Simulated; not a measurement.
# AlNO4 (built on the sites of a database entry of AlAsO4): phonons and vibrational spectra

Aim: the phonons of AlNO4 (built on the sites of a database entry of AlAsO4) at a cell relaxed beforehand at this level.

Calculated with an electronic-structure code; DFT r2SCAN, scalar-relativistic, plane waves, PAW.

The structure was built from a prototype and need not be the compound's stable phase.

## Step 1: Starting point

Symmetry: I-4, No. 82, tetragonal system. The conventional cell has a = 4.506 Å, b = 4.506 Å, c = 6.409 Å, α = 90.00°, β = 90.00°, γ = 90.00°. Nearest to Al lie 4 O at 1.78 Å. N has 4 O at 1.37 Å nearest. O has 1 N at 1.37 Å and 1 Al at 1.78 Å nearest. Farther neighbours and most contacts between anions are not listed.

## Step 2: Modes at Γ

The cell comes from relaxations at this level that are not shown. The zone centre is the only wavevector solved here; it holds the modes that light can see, as far as symmetry allows. The response to a homogeneous field gives the Born charges and the dielectric tensor.

The input, input.yaml:

```yaml
crystal:
  lattice:
    - [-2.2528086437, 2.2528086437, 3.2044848456]
    - [2.2528086437, -2.2528086437, 3.2044848456]
    - [2.2528086437, 2.2528086437, -3.2044848456]
  atoms:
    - { symbol: Al, position: [0.0, 0.0, 0.0] }
    - { symbol: "N", position: [0.25, 0.75, 0.5] }
    - { symbol: O, position: [0.2930208734, 0.4383922331, 0.468934886] }
    - { symbol: O, position: [0.5616077669, 0.0305426528, -0.1453713597] }
    - { symbol: O, position: [0.9694573472, 0.8240859874, 0.531065114] }
    - { symbol: O, position: [0.1759140126, 0.7069791266, 1.1453713597] }
kpoints:
  mp_grid: { grid: [8, 8, 8] }
hamiltonian:
  xc: r2scan
scf:
  occupations: { method: fixed }
output:
  eigenvalues: true
phonons:
  method: dfpt
  dielectric: true
  rigid_motions: translations
```

Command:

```console
dft run input.yaml --threads 8 --pin off --max-ram 14336MiB --backend cpu --events-out ev --progress --plain --runs-dir out
```

Numbers of over 12 decimals in the logs are rounded to 6 here.

The program printed:

```text
Engine: dft, x86_64-unknown-linux-gnu
Pseudopotentials: kind: paw
Pseudopotential: Al, paw, valence charge 3, recommended cutoff 500 eV (meta_gga), Al.paw
Pseudopotential: N, paw, valence charge 5, recommended cutoff 500 eV (meta_gga), N.paw
Pseudopotential: O, paw, valence charge 6, recommended cutoff 500 eV (meta_gga), O.paw
Functional definition: r2SCAN
  parameter k0 = 0.174
  parameter k1 = 0.065
  parameter a1 = 4.9479
  exchange = r2scan_x(k0 = k0, k1 = k1, a1 = a1)
  correlation = r2scan_c
Crystal: 6 atoms, lattice volume = 65.053 Å³
Basis set: ecut = 500 eV, 1647 PW (Γ), exchange–correlation on 216×216×216 points (216 copies of the dense FFT grid, shifted against one another)
Bands: 22, of which v1, the nominal top of the filled ones, is band 16 counted from 1 (15 counted from 0)
Symmetry: 4 space group operations
k-points: 260 of 512 (irreducible under 1 space group operation, time reversal used)
Non-local potential: Al, projectors of the file, l = 0: 2, l = 1: 2, l = 2: 1
Non-local potential: N, projectors of the file, l = 0: 2, l = 1: 2, l = 2: 1
Non-local potential: O, projectors of the file, l = 0: 2, l = 1: 2, l = 2: 1
PAW form: soft (Blöchl's): semilocal exchange-correlation on the pseudo side does not see the compensation charge
PAW frozen core: Al, regenerated for the run's functional (the file was generated under x = pbe(κ = 0.804, μ = 0.219515), c = pbe(β = 0.066725))
PAW frozen core: N, regenerated for the run's functional (the file was generated under x = pbe(κ = 0.804, μ = 0.219515), c = pbe(β = 0.066725))
PAW frozen core: O, regenerated for the run's functional (the file was generated under x = pbe(κ = 0.804, μ = 0.219515), c = pbe(β = 0.066725))
PAW one-centre angular grid: Al, 302 points (default); XC on 160 Gauss nodes
PAW one-centre angular grid: N, 302 points (default); XC on 160 Gauss nodes
PAW one-centre angular grid: O, 302 points (default); XC on 160 Gauss nodes
Initial density: superposition of atomic densities (neutral atoms: chi_scale 0, normalization atom), corrected by the library's trained network
Initial wavefunctions: pseudopotential atomic-orbital guess
Functional: x = r2scan, c = r2scan; τ floored in thin density (d = 2e-4 eV/Å³)
SCF iter   1: F=—  HF=-3195.669809 eV  |F-HF|=—  |Δ(HF+E_count)|=         —  Δρ=1.26e-2  dr2=6.41e-2  dr2_τ=5.24e-1  ethr=1.77e-3  ⟨swp⟩=4.8  Hψ=24958  notcnv=0  defer=1021
preconditioner: auto → none  [insulator: Δε(μ)=6.795 eV  Ē_g=17.825 eV  n_scr=14 (ndim 8)  ℏωp=26.0 eV  f_vac=0.097  ε∞_Penn≈3.1]
SCF iter   2: F=—  HF=-3195.791903 eV  |F-HF|=—  |Δ(HF+E_count)|=   1.22e-1  Δρ=7.54e-3  dr2=1.55e-2  dr2_τ=3.95e-3  ethr=2.00e-4  ⟨swp⟩=2.8  Hψ=12806  notcnv=0  defer=1027
SCF iter   3: F=—  HF=-3195.789798 eV  |F-HF|=—  |Δ(HF+E_count)|=   2.10e-3  Δρ=3.11e-3  dr2=2.89e-3  dr2_τ=5.47e-4  ethr=4.86e-5  ⟨swp⟩=2.0  Hψ=8802  notcnv=0  defer=1038
SCF iter   4: F=—  HF=-3195.789536 eV  |F-HF|=—  |Δ(HF+E_count)|=   2.62e-4  Δρ=8.34e-4  dr2=1.41e-4  dr2_τ=2.87e-5  ethr=9.02e-6  ⟨swp⟩=2.0  Hψ=8876  notcnv=0  defer=1038
SCF iter   5: F=—  HF=-3195.789559 eV  |F-HF|=—  |Δ(HF+E_count)|=   2.31e-5  Δρ=1.74e-4  dr2=5.76e-6  dr2_τ=1.30e-6  ethr=4.41e-7  ⟨swp⟩=2.9  Hψ=10195  notcnv=0  defer=886
SCF iter   6: F=—  HF=-3195.789560 eV  |F-HF|=—  |Δ(HF+E_count)|=   1.43e-6  Δρ=4.59e-5  dr2=3.92e-7  dr2_τ=7.62e-8  ethr=1.80e-8  ⟨swp⟩=2.0  Hψ=7682  notcnv=0  defer=371
SCF iter   7: F=—  HF=-3195.789561 eV  |F-HF|=—  |Δ(HF+E_count)|=   3.77e-7  Δρ=5.10e-6  dr2=3.97e-9  dr2_τ=8.80e-10  ethr=1.23e-9  ⟨swp⟩=2.2  Hψ=8717  notcnv=0  defer=371
SCF iter   8: F=—  HF=-3195.789561 eV  |F-HF|=—  |Δ(HF+E_count)|=   5.59e-9  Δρ=8.46e-7  dr2=1.60e-10  dr2_τ=4.28e-11  ethr=1.24e-11  ⟨swp⟩=2.0  Hψ=9098  notcnv=0  defer=371
SCF iter   9: F=-3195.789561 eV  HF=-3195.789561 eV  |F-HF|=1.36e-12  |Δ(HF+E_count)|=  1.12e-10  Δρ=1.12e-7  dr2=3.73e-12  dr2_τ=5.92e-13  ethr=1.00e-12  ⟨swp⟩=11.3  Hψ=33762  notcnv=0
SCF 1 converged in 9 iterations: F = -3195.789561 eV  dr2 = 3.73e-12
  greatest PAW one-centre occupation: 0.875 electrons in one spin orbital (limit 2), on the O atom at site 3 (counted from 0), in its partial waves of l = 0
NSCF: frozen V_eff on 3 k-points
DFPT response loops at Γ: preconditioner auto → none (the input reference at scf.mixing.eps_inf says where Resta's filter doesn't serve); β = 0.50; Broyden in place of MSR1
SCF converged after 9 iterations
Free energy (F): -3195.789561 eV
Harris-Foulkes:  -3195.789561 eV  (|F-HF|=1.36e-12)
Internal energy: -3195.789561 eV  (E = F + TS)
E sigma→0 (E₀):  -3195.789561 eV
Fermi energy:    2.324153 eV
--- Per-component energies (eV) ---
  E_band       = -191.103914
  E_kinetic    = 863.133094
  E_local      = -2248.173217  (includes V_loc(G=0)·N_el)
  E_nonlocal   = 244.049893
  E_hartree    = 811.409222
  E_xc         = -387.244424
  E_vxc        = -537.010969  (∫ρ·V_xc dr)
  E_paw        = -1241.880924  (= ΣΔE_a)
  E_vpaw       = -170.695536  (= ΣTr[D̂ρ^β])
  E_aug_tail   = 0.004080  (compensation charges beyond the density's cutoff)
  E_vtau       = 34.770340  (kinetic-family band-sum trace: ∫τ·v_τ [+ j·A + Jᵃ·Aᵃ] dr)
  E_ewald      = -1236.869848
  E_core_change = -0.217436  (= ΣΔE_core)
  E_smearing   = -0.000000  (= −TS)
  E_closure    = -0.000000  (closes the sum)
  Σ components = -3195.789561   (vs F -3195.789561, Δ=0.00e0)
--- Band table (eV; the first three rows and the last of 260) ---
  k-point 0: bands = [... 12 lower, 1.1136, 1.4392, 1.7318, 1.7318, 9.0540, 10.6230, 11.7640, 11.7640, ... 2 higher]
  k-point 1: bands = [... 12 lower, 1.1530, 1.3393, 1.7601, 1.8085, 9.4304, 10.7229, 11.4558, 11.6734, ... 2 higher]
  k-point 2: bands = [... 12 lower, 1.0941, 1.3913, 1.8816, 1.9861, 10.0361, 10.8994, 11.0468, 11.6578, ... 2 higher]
  k-point 259: bands = [... 12 lower, 0.2898, 1.8642, 2.3241, 2.3241, 9.7585, 11.2439, 11.2439, 11.6474, ... 2 higher]
--- Phonons (Γ-DFPT): 7 representative perturbations + reference, on 260 of 512 k-points (Σ response iterations 50) ---
  k mesh reduced under 1 symmetry operation, with k and −k counted as one. Each operation leaves every solved perturbation unchanged. A smaller set is not considered because the functional reads the kinetic-energy density
  ASR residual: 8.911e-5 → 0.000e0 eV/Å²; symmetrization residual: 5.956e-6 eV/Å²
  ASR residual per site (eV/Å²): 1.43e-5 6.39e-5 8.91e-5 8.91e-5 8.91e-5 8.91e-5
  Γ frequencies (cm⁻¹): 0.00 0.00 0.00 189.09 189.09 376.97 418.86 489.75 538.83 538.83 631.49 758.55 817.36 817.36 942.82 942.82 959.37 971.65
  ε∞ (high-frequency dielectric tensor):
        2.597117    -0.000000    -0.000000
        0.000000     2.597117     0.000000
       -0.000000    -0.000000     2.592554
  ε⁰ (static dielectric tensor: ions relaxed, cell fixed):
        4.623731    -0.000000     0.000000
        0.000000     4.623731    -0.000000
        0.000000    -0.000000     5.184009
  ε⁰ − ε∞ (ionic part):
        2.026614    -0.000000     0.000000
       -0.000000     2.026614    -0.000000
        0.000000    -0.000000     2.591454
  softest optical mode at Γ: 189.09 cm⁻¹; the repairs (sum rule, projections) moved no ω² at Γ by more than (2.15 cm⁻¹)²
  Born effective charges Z* (e; rows j = field, columns β = displacement):
    site 0:
         2.85008    0.47436    0.00000
        -0.47436    2.85008    0.00000
         0.00000    0.00000    2.89876
    site 1:
         2.38074   -0.35938    0.00000
         0.35938    2.38074    0.00000
         0.00000   -0.00000    2.28928
    site 2:
        -1.62039    0.12931   -0.60064
         0.18680   -0.99502    0.11526
        -0.58364    0.03572   -1.29701
    site 3:
        -0.99502   -0.18680   -0.11526
        -0.12931   -1.62039   -0.60064
        -0.03572   -0.58364   -1.29701
    site 4:
        -1.62039    0.12931    0.60064
         0.18680   -0.99502   -0.11526
         0.58364   -0.03572   -1.29701
    site 5:
        -0.99502   -0.18680    0.11526
        -0.12931   -1.62039    0.60064
         0.03572    0.58364   -1.29701
  Z* charge neutrality: 1.247e-5 e pre-enforcement
  k-mesh period / interband length: 36.1 Å / 1.09 Å = 33.06 at k = (0.0000, 0.0000, 0.0000), direct gap 7.322 eV — 14 or more, which is no proof of convergence
  optical modes at Γ without the LO–TO term, one row a degenerate level:
      ω (cm⁻¹)  modes    IR ((D/Å)²/amu)
        189.09      2             0.9893
        376.97      1             7.9014
        418.86      1             0.0000
        489.75      1             0.0000
        538.83      2            13.2037
        631.49      1             0.0193
        758.55      1             3.9205
        817.36      2             7.2078
        942.82      2            35.2829
        959.37      1             0.0000
        971.65      1            15.6511
  optical modes at Γ + LO–TO along q̂ = [1.0000, 0.0000, 0.0000]:
      ω (cm⁻¹)  modes    IR ((D/Å)²/amu)
        189.09      1             0.4946
        198.75      1             0.1773
[...]
optical modes at Γ + LO–TO along q̂ = [0.0000, 1.0000, 0.0000]:
      ω (cm⁻¹)  modes    IR ((D/Å)²/amu)
[...]
1079.21      1            24.5507
  optical modes at Γ + LO–TO along q̂ = [0.0000, 0.0000, 1.0000]:
      ω (cm⁻¹)  modes    IR ((D/Å)²/amu)
        189.09      2             0.9893
        418.86      1             0.0000
        461.55      1             3.8349
        489.75      1             0.0000
        538.83      2            13.2037
        631.65      1             0.0123
        781.86      1             1.9433
        817.36      2             7.2078
        942.82      2            35.2829
        959.37      1             0.0000
       1088.47      1            21.7019
```

Run time: 3.7 min. Hardware: 8 threads of Intel Xeon Platinum 8259CL at 2.50GHz (Skylake/Cascade Lake), shared host; peak memory 4 GiB; 28 min of CPU time.

The column dr2 measures how far the density is from self-consistency, as an energy; F and HF (Harris–Foulkes) agree once it is small.

This step gave:

- gap on the k-mesh: 6.730 eV
- volume per atom: 10.84 Å³
- sum-rule residual before enforcement: 8.91e-5 eV/Å²
- miss of the charge sum rule: 1.25e-5 e
- point group: -4
- highest optical mode at the zone centre (no LO-TO term): 971.6 cm⁻¹
- lowest optical zone-centre mode: 189.1 cm⁻¹
- mean high-frequency dielectric constant: 2.596
- largest Born charge (third of the trace): 2.866 e
- mean static dielectric constant: 4.810
- top of the zone-centre spectrum with the field: 1088 cm⁻¹

Without the LO-TO term. Patterns of degenerate modes are one choice out of their space. The modes at Γ (shares of kinetic energy by element, %):

```
mode  frequency (cm⁻¹)  symmetry  Al %  N %  O %
   1               0.0  acoustic    26   13   61
   2               0.0  acoustic    26   13   61
   3               0.0  acoustic    26   13   61
   4             189.1         E     6    0   94
   5             189.1         E     6    0   94
   6             377.0         B    63    1   36
   7             418.9         A     0    0  100
   8             489.8         A     0    0  100
   9             538.8         E    55    3   42
  10             538.8         E    55    3   42
  11             631.5         B     0    0  100
  12             758.5         B    11    4   85
  13             817.4         E    14    5   81
  14             817.4         E    14    5   81
  15             942.8         E     0   78   21
  16             942.8         E     0   78   21
  17             959.4         A     0    0  100
  18             971.6         B     0   82   18
```

Displacements in mode 4 (189.1 cm⁻¹), the largest set to 1:
```
Al1  0.45  0.08  0.00
N2  -0.09  0.03  0.00
O3  -0.28  0.76  0.80
O4  -0.06 -0.85  1.00
O5  -0.28  0.76 -0.80
O6  -0.06 -0.85 -1.00
```

Displacements in mode 17 (959.4 cm⁻¹), the largest set to 1:
```
Al1  0.00  0.00  0.00
N2   0.00  0.00  0.00
O3  -1.00  0.43 -0.88
O4   0.43  1.00  0.88
O5   1.00 -0.43 -0.88
O6  -0.43 -1.00  0.88
```

Optical modes at the zone centre, without and with the macroscopic field of the longitudinal modes; each column is sorted by frequency, so a row need not hold one and the same mode. Modes with and without the field, by row:

```
rank among optical modes  no field (cm⁻¹)  q along (1, 0, 0) (cm⁻¹)  q along (0, 0, 1) (cm⁻¹)
                       1            189.1                     189.1                     189.1
                       2            189.1                     198.8                     189.1
                       3              377                       377                     418.9
                       4            418.9                     418.9                     461.6
                       5            489.8                     489.8                     489.8
                       6            538.8                     538.8                     538.8
                       7            538.8                     587.2                     538.8
                       8            631.5                     631.5                     631.6
                       9            758.5                     758.5                     781.9
                      10            817.4                     817.4                     817.4
                      11            817.4                     831.8                     817.4
                      12            942.8                     942.8                     942.8
                      13            942.8                     959.4                     942.8
                      14            959.4                     971.6                     959.4
                      15            971.6                      1079                      1088
```

Born charge (rows field, columns displacement) (e), principal values of the symmetric part by kind of site:

```
atom  atoms with these values    low  middle   high   mean
 Al1                        1   2.85    2.85   2.90   2.87
  N2                        1   2.29    2.38   2.38   2.35
  O3                        4  -2.10   -0.98  -0.84  -1.30
```

In full for O3:

```
-1.62  0.13 -0.60
 0.19 -0.99  0.12
-0.58  0.04 -1.30
```

High-frequency dielectric tensor:

```
2.60 0.00 0.00
0.00 2.60 0.00
0.00 0.00 2.59
```

Static dielectric tensor (ions relaxed, fixed cell):

```
4.62 0.00 0.00
0.00 4.62 0.00
0.00 0.00 5.18
```

Transverse modes. Lines of the infrared spectrum (strongest = 100):

```
position (cm⁻¹)  label  relative intensity
            189      E                 2.8
            377      B                  22
            419      A                 0.0
            490      A                 0.0
            539      E                  37
            632      B                 0.1
            758      B                  11
            817      E                  20
            943      E                 100
            959      A                 0.0
            972      B                  44
```

Before it was imposed, the acoustic sum rule was missed by 8.9e-5 eV/Å² and the charge sum rule by 1.2e-5 e. Small misses are needed for a sound result but don't prove that mesh and cutoff are converged. The lowest optical mode is real, 189 cm⁻¹.

## Step 3: Isotope substitution, element N, natural mass 14.007 amu

An isotope changes the mass and not the force constants, so no new electronic calculation is needed; the shifts show which modes move this element.

The same force constants with the mass of N changed from 14.007 to 15.000 u (phonopy, no LO-TO term). Both lists are sorted by frequency; levels can cross, so a row need not hold one and the same mode. Modes under 3 cm⁻¹ are left out. Isotope shifts, by row:

```
    q  rank  natural mass (cm⁻¹)  changed mass (cm⁻¹)
0 0 0     4                189.1                189.1
0 0 0     5                189.1                189.1
0 0 0     6                  377                376.9
0 0 0     7                418.9                418.9
0 0 0     8                489.8                489.8
0 0 0     9                538.8                538.2
0 0 0    10                538.8                538.2
0 0 0    11                631.5                631.5
0 0 0    12                758.5                757.5
0 0 0    13                817.4                815.6
0 0 0    14                817.4                815.6
0 0 0    15                942.8                918.4
0 0 0    16                942.8                918.4
0 0 0    17                959.4                  945
0 0 0    18                971.6                959.4
```

A mode of this element alone would shift by -3.37 %. The highest zone-centre frequency without the field goes from 971.6 to 959.4 cm⁻¹ (-1.3 %). The product of the frequency ratios over all optical modes at Γ is 0.915; the product rule, (m/m′)^(3k/2) (M′/M)^(3/2) with k = 1 such atoms and M the mass of the cell, gives 0.915.

## Step 4: Another isotope, element O, natural mass 15.999 amu

The same for O, from 16.00 to 18.00 u.

The same force constants with the mass of O changed from 15.999 to 17.999 u (phonopy, no LO-TO term). Both lists are sorted by frequency; levels can cross, so a row need not hold one and the same mode. Modes under 3 cm⁻¹ are left out. Isotope shifts, by row:

```
    q  rank  natural mass (cm⁻¹)  changed mass (cm⁻¹)
0 0 0     4                189.1                178.8
0 0 0     5                189.1                178.8
0 0 0     6                  377                  369
0 0 0     7                418.9                394.9
0 0 0     8                489.8                461.7
0 0 0     9                538.8                525.3
0 0 0    10                538.8                525.3
0 0 0    11                631.5                595.4
0 0 0    12                758.5                721.4
0 0 0    13                817.4                779.4
0 0 0    14                817.4                779.4
0 0 0    15                942.8                904.5
0 0 0    16                942.8                932.2
0 0 0    17                959.4                932.2
0 0 0    18                971.6                962.4
```

A mode of this element alone would shift by -5.72 %. The highest zone-centre frequency without the field goes from 971.6 to 962.4 cm⁻¹ (-1.0 %). The product of the frequency ratios over all optical modes at Γ is 0.551; the product rule, (m/m′)^(3k/2) (M′/M)^(3/2) with k = 4 such atoms and M the mass of the cell, gives 0.551.

## Step 5: Summary of results

- space group (within 0.01 Å): I-4
- volume per atom: 10.8 Å³
- gap on the k-mesh: 6.73 eV
- highest optical mode at the zone centre (no LO-TO term): 972 cm⁻¹
- top of the zone-centre spectrum with the field: 1088 cm⁻¹
- lowest optical zone-centre mode: 189 cm⁻¹
- mean high-frequency dielectric constant: 2.60
- mean static dielectric constant: 4.81
- largest Born charge (third of the trace): 2.87 e
- imaginary modes at Γ (the only wavevector solved): none

In words: The structure is stable against zone-centre distortions, since no mode there is imaginary; other wavevectors were not solved, so zone-boundary instabilities are untested. Without the field, the optical modes at Γ span 189 to 972 cm⁻¹. No dispersion was computed. The highest mode in this list at Γ, 971.6 cm⁻¹, is mostly motion of N (82 % of the kinetic energy). With the macroscopic field of the longitudinal modes the top of the zone-centre spectrum lies at 1088 cm⁻¹, against 972 cm⁻¹ without it. Lattice motion raises the mean dielectric constant from 2.596 to 4.810. The strongest infrared line is at 943 cm⁻¹. The starting cell was built on a prototype and not taken from a measurement, so the phase need not exist. These are harmonic frequencies at zero temperature: anharmonic shifts, linewidths and thermal expansion are left out.

[Logs are printed without paths, hosts, clocks, repeated set-up lines and the standing remarks that a program may print on its own settings, such as how far it seeks lower states.]

[Hosts, paths, dates, database ids (printed as entryN), source tags and the programs' standing remarks are cut or masked in the printed files.]
